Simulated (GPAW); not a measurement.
# Work function of tetragonal SnO monolayer at several levels

Aim: the work function of both faces of tetragonal SnO monolayer, and its spread over functionals and bases. Where a layer proves gapped, the work function hangs on where the smearing puts the Fermi level, and the band edges take its place.

Calculated with GPAW 26.7.0; GPAW, PAW setups; layer in a repeated cell with vacuum, relaxation of atoms and in-plane cell, in the first sound run; inputs show where later runs differ.

## 1. Set-up

The cell holds 4 atoms: 2 Sn and 2 O. Cell: a = 3.850 Å, b = 3.850 Å, c = 19.414 Å, α = 90.0°, β = 90.0°, γ = 90.0°. Vacuum lies along c.

## 2. Relaxing the atoms

Forces are removed first; all later runs use this geometry.

run.py reads:

```python
import json
import numpy as np
from ase import Atoms
from ase.filters import FrechetCellFilter
from ase.optimize import BFGS
from gpaw import GPAW, PW

slab = Atoms(
    ['Sn', 'O', 'O', 'Sn'],
    positions=[
        [1.92500, 0.00000, 9.00000],
        [0.00000, 0.00000, 9.70711],
        [1.92500, 1.92500, 9.70711],
        [0.00000, 1.92500, 10.41421]],
    cell=[[3.85, 0.0, 0.0], [0.0, 3.85, 0.0], [0.0, 0.0, 19.4142]],
    pbc=[True, True, True])

slab.calc = GPAW(mode=PW(600), xc='PBE', kpts={'size': (7, 7, 1), 'gamma': True},
                 occupations={'name': 'fermi-dirac', 'width': 0.05}, nbands='200%',
                 convergence={'density': 1e-05}, maxiter=200,
                 symmetry={'tolerance': 1e-3}, txt='slab.txt')
result = {}
# The in-plane cell is free; stress needs a cell that repeats along all three vectors
path = []
opt = BFGS(FrechetCellFilter(slab, mask=[1, 1, 0, 0, 0, 1]), maxstep=0.2)
opt.attach(lambda: path.append((slab.get_potential_energy(), slab.positions.tolist(), slab.get_forces().tolist())))
result['relaxed'] = bool(opt.run(fmax=0.02, steps=45))
result['path'] = path
result['cell'] = slab.cell.tolist()
print('in-plane lattice', slab.cell.cellpar().round(4)[[0, 1, 5]])
energy = slab.get_potential_energy()
fermi = slab.calc.get_fermi_level()
v = slab.calc.get_electrostatic_potential().mean((0, 1)) - fermi
n = slab.calc.get_pseudo_density().mean((0, 1))
L = slab.cell[2, 2]
z = np.arange(len(v)) * L / len(v)
low, high = slab.positions[:, 2].min(), slab.positions[:, 2].max()
below, above = np.interp([low - 6.8, high + 6.8], z, v)
slopes = [np.interp(x, z, np.gradient(v, z)) for x in (low - 6.8, high + 6.8)]
eps = np.array([[slab.calc.get_eigenvalues(k, s) for k in range(len(slab.calc.get_ibz_k_points()))]
                for s in range(slab.calc.get_number_of_spins())]) - fermi
top, bottom = eps[eps < 0].max(), eps[eps > 0].min()
dipole = slab.get_dipole_moment()[2]
print(f'energy {energy:.4f} eV, Fermi level {fermi:.4f} eV, dipole {dipole:.5f} e A')
print(f'potential 6.8 A off the faces, from the Fermi level: lower {below:.4f} eV, upper {above:.4f} eV')
print(f'slope of the potential there: lower {slopes[0]:.5f}, upper {slopes[1]:.5f} eV/A')
print(f'nearest levels on the mesh: {top:.4f} and {bottom:.4f} eV')
print('magnetic moment', round(slab.get_magnetic_moment(), 3))
result.update(energy=energy, fermi=fermi, dipole=dipole, below=below, above=above, slopes=slopes, edges=[top, bottom],
              z=z.tolist(), v=v.tolist(), n=n.tolist(), positions=slab.positions.tolist(),
              forces=slab.get_forces(apply_constraint=False).tolist(), moments=slab.get_magnetic_moments().tolist())
json.dump(result, open('result.json', 'w'))
```

Started as:

```bash
$ OMP_NUM_THREADS=1 OPENBLAS_NUM_THREADS=1 python run.py
```

What it wrote:

```text
Step          Energy          fmax
BFGS:    0      -19.568934        7.526732
BFGS:    1      -21.508494        5.170264
BFGS:    2      -23.060006        1.400412
BFGS:    3      -23.164087        0.784845
BFGS:    4      -23.194671        0.907472
BFGS:    5      -23.240703        0.956303
BFGS:    6      -23.278855        0.770431
BFGS:    7      -23.302580        0.634364
BFGS:    8      -23.306157        0.070878
BFGS:    9      -23.309727        0.002531
in-plane lattice [ 3.7724  3.7724 90.    ]
energy -23.3097 eV, Fermi level -1.2619 eV, dipole 0.00021 e A
potential 6.8 A off the faces, from the Fermi level: lower 4.0792 eV, upper 4.0788 eV
slope of the potential there: lower -0.00022, upper 0.00045 eV/A
nearest levels on the mesh: -1.4213 and 1.6716 eV
magnetic moment 0.0
```

The job ended after 14 min (1 thread of Arm Neoverse V1, shared host; peak memory 0.48 GiB).

This step gave:

* dipole along the normal: 2.07e-4 e·Å
* levels nearest the Fermi level on the mesh: -1.421, 1.672 eV from the Fermi level

The electrostatic potential energy of an electron (without an applied field's), less the Fermi level, planar mean by z:

```
z (Å)  electrostatic potential energy of an electron (without an applied field's), less the Fermi level, planar mean (eV)
  0.0                                                                                                                4.08
  0.5                                                                                                                4.08
  1.0                                                                                                                4.08
  1.5                                                                                                                4.08
  2.0                                                                                                                4.08
  2.5                                                                                                                4.08
  3.0                                                                                                                4.08
  3.5                                                                                                                4.08
  4.0                                                                                                                4.08
  4.5                                                                                                                4.08
  5.0                                                                                                                4.07
  5.5                                                                                                                4.06
  6.0                                                                                                                4.01
  6.5                                                                                                                3.82
  7.0                                                                                                                3.15
  7.5                                                                                                               0.914
  8.0                                                                                                               -5.69
  8.5                                                                                                               -13.1
  9.0                                                                                                               -6.96
  9.5                                                                                                               -9.71
 10.0                                                                                                               -7.71
 10.5                                                                                                               -8.27
 11.0                                                                                                               -12.7
 11.5                                                                                                               -4.12
 12.0                                                                                                                1.50
 12.5                                                                                                                3.33
 13.0                                                                                                                3.87
 13.5                                                                                                                4.02
 14.0                                                                                                                4.06
 14.5                                                                                                                4.07
 15.0                                                                                                                4.08
 15.5                                                                                                                4.08
 16.0                                                                                                                4.08
 16.5                                                                                                                4.08
 17.0                                                                                                                4.08
 17.5                                                                                                                4.08
 18.0                                                                                                                4.08
 18.5                                                                                                                4.08
 19.0                                                                                                                4.08
```

The pseudo valence density, planar mean oscillates, so the rows of the table below give means over windows of 1 Å about each position, cut where the curve ends. Its maxima inside the range that stand out by 2 % of the span (Å: e/Å³): 8.5: 1.01, 9.7: 1.07, 10.9: 1.01. Its minima: 9.0: 0.514, 10.4: 0.514.

Pseudo valence density, planar mean against z; means over each step:

```
z (Å)  pseudo valence density, planar mean (e/Å³)
    4                                      1.9e-5
    5                                      2.7e-4
    6                                     0.00352
    7                                      0.0392
    8                                       0.438
    9                                       0.720
   10                                       0.787
   11                                       0.709
   12                                       0.103
   13                                     0.00976
   14                                      7.7e-4
   15                                      5.8e-5
```

The relaxation lowered the energy of the cell by 3.74 eV (energies extrapolated to zero smearing; the optimiser's log prints free energies). The largest force left on a free atom is 0.0025 eV/Å.

## 3. The slab's potential

The work function is the vacuum plateau of the electrostatic potential less the Fermi level; a dipole layer lets the two faces have plateaus of their own.

This step: GPAW, PAW setups; slab in vacuum (GPAW 26.7.0).

The cell differs from the one that the last finished run ended in (c 19.414 → 20.393 Å).

run.py, as its differences from that of step 2:

```diff
@@ -3,4 +3,2 @@
 from ase import Atoms
-from ase.filters import FrechetCellFilter
-from ase.optimize import BFGS
 from gpaw import GPAW, PW
@@ -10,22 +8,15 @@
     positions=[
-        [1.92500, 0.00000, 9.00000],
-        [0.00000, 0.00000, 9.70711],
-        [1.92500, 1.92500, 9.70711],
-        [0.00000, 1.92500, 10.41421]],
-    cell=[[3.85, 0.0, 0.0], [0.0, 3.85, 0.0], [0.0, 0.0, 19.4142]],
-    pbc=[True, True, True])
+        [1.88622, -0.00000, 9.00000],
+        [0.00000, 0.00000, 10.19631],
+        [1.88622, 1.88622, 10.19631],
+        [0.00000, 1.88622, 11.39260]],
+    cell=[[3.77244, 0.0, 0.0], [0.0, 3.77244, 0.0], [0.0, 0.0, 20.3926]],
+    pbc=[True, True, False])
 
-slab.calc = GPAW(mode=PW(600), xc='PBE', kpts={'size': (7, 7, 1), 'gamma': True},
+slab.calc = GPAW(mode=PW(500), xc='PBE', kpts={'size': (7, 7, 1), 'gamma': True},
                  occupations={'name': 'fermi-dirac', 'width': 0.05}, nbands='200%',
                  convergence={'density': 1e-05}, maxiter=200,
+                 poissonsolver={'dipolelayer': 'xy'},
                  symmetry={'tolerance': 1e-3}, txt='slab.txt')
 result = {}
-# The in-plane cell is free; stress needs a cell that repeats along all three vectors
-path = []
-opt = BFGS(FrechetCellFilter(slab, mask=[1, 1, 0, 0, 0, 1]), maxstep=0.2)
-opt.attach(lambda: path.append((slab.get_potential_energy(), slab.positions.tolist(), slab.get_forces().tolist())))
-result['relaxed'] = bool(opt.run(fmax=0.02, steps=45))
-result['path'] = path
-result['cell'] = slab.cell.tolist()
-print('in-plane lattice', slab.cell.cellpar().round(4)[[0, 1, 5]])
 energy = slab.get_potential_energy()
```

What it wrote:

```text
energy -22.6168 eV, Fermi level -1.6436 eV, dipole 0.00014 e A
potential 6.8 A off the faces, from the Fermi level: lower 4.3284 eV, upper 4.3270 eV
slope of the potential there: lower -0.00067, upper 0.00067 eV/A
nearest levels on the mesh: -1.1751 and 1.9119 eV
magnetic moment 0.0
```

The job ended after 48 s (1 thread; peak memory 0.26 GiB).

Numbers from this step:

* dipole along the normal: 1.41e-4 e·Å
* levels nearest the Fermi level on the mesh: -1.175, 1.912 eV from the Fermi level
* upper work function: 4.327 eV
* lower work function: 4.328 eV
* upper ionisation energy: 5.502 eV

The electrostatic potential energy of an electron (without an applied field's), less the Fermi level, planar mean by z:

z (Å), electrostatic potential energy of an electron (without an applied field's), less the Fermi level, planar mean (eV) and a bar from the least value:
```
        0        4.3 ##############################
        1        4.3 ##############################
        2        4.3 ##############################
        3        4.3 ##############################
        4        4.3 ##############################
        5        4.3 ##############################
        6        4.3 ##############################
        7        4.1 ##############################
        8        1.1 ########################
        9      -12.8 
       10       -9.8 #####
       11       -8.2 ########
       12       -3.7 ################
       13        3.6 #############################
       14        4.3 ##############################
       15        4.3 ##############################
       16        4.3 ##############################
       17        4.3 ##############################
       18        4.3 ##############################
       19        4.3 ##############################
       20        4.3 ##############################
```

Pseudo valence density, planar mean against z:

```
z (Å)  pseudo valence density, planar mean (e/Å³)
 0.00                                           0
 0.57                                           0
 1.13                                           0
 1.70                                           0
 2.27                                           0
 2.64                                           0
 3.21                                           0
 3.78                                      2.7e-6
 4.34                                      1.0e-5
 4.91                                      4.4e-5
 5.48                                      1.9e-4
 6.04                                      8.3e-4
 6.61                                     0.00356
 7.18                                      0.0148
 7.55                                      0.0362
 8.12                                       0.130
 8.69                                       0.607
 9.25                                       0.777
 9.82                                       0.697
10.39                                       0.936
10.95                                       0.547
11.52                                       0.918
12.08                                       0.202
12.65                                      0.0554
13.03                                      0.0233
13.60                                     0.00576
14.16                                     0.00135
14.73                                      3.1e-4
15.29                                      7.1e-5
15.86                                      1.6e-5
16.43                                      3.9e-6
16.99                                      1.2e-6
17.56                                           0
17.94                                           0
18.50                                           0
19.07                                           0
19.64                                           0
20.20                                           0
```

The layer is gapped, so the Fermi level lies somewhere inside the gap, set by smearing and numerics, and these work functions are no property of the material; the band edges below the vacuum level are. The potential is flat to 6.7e-4 eV/Å where it is read, so the vacuum is wide enough.

(Continued in part 2 of 4.)

[Logs are printed without paths, hosts, clocks, repeated set-up lines and the standing remarks that a program may print on its own settings, such as how far it seeks lower states.]

[Hosts, paths, dates, database ids (printed as entryN), source tags and the programs' standing remarks are cut or masked in the printed files.]
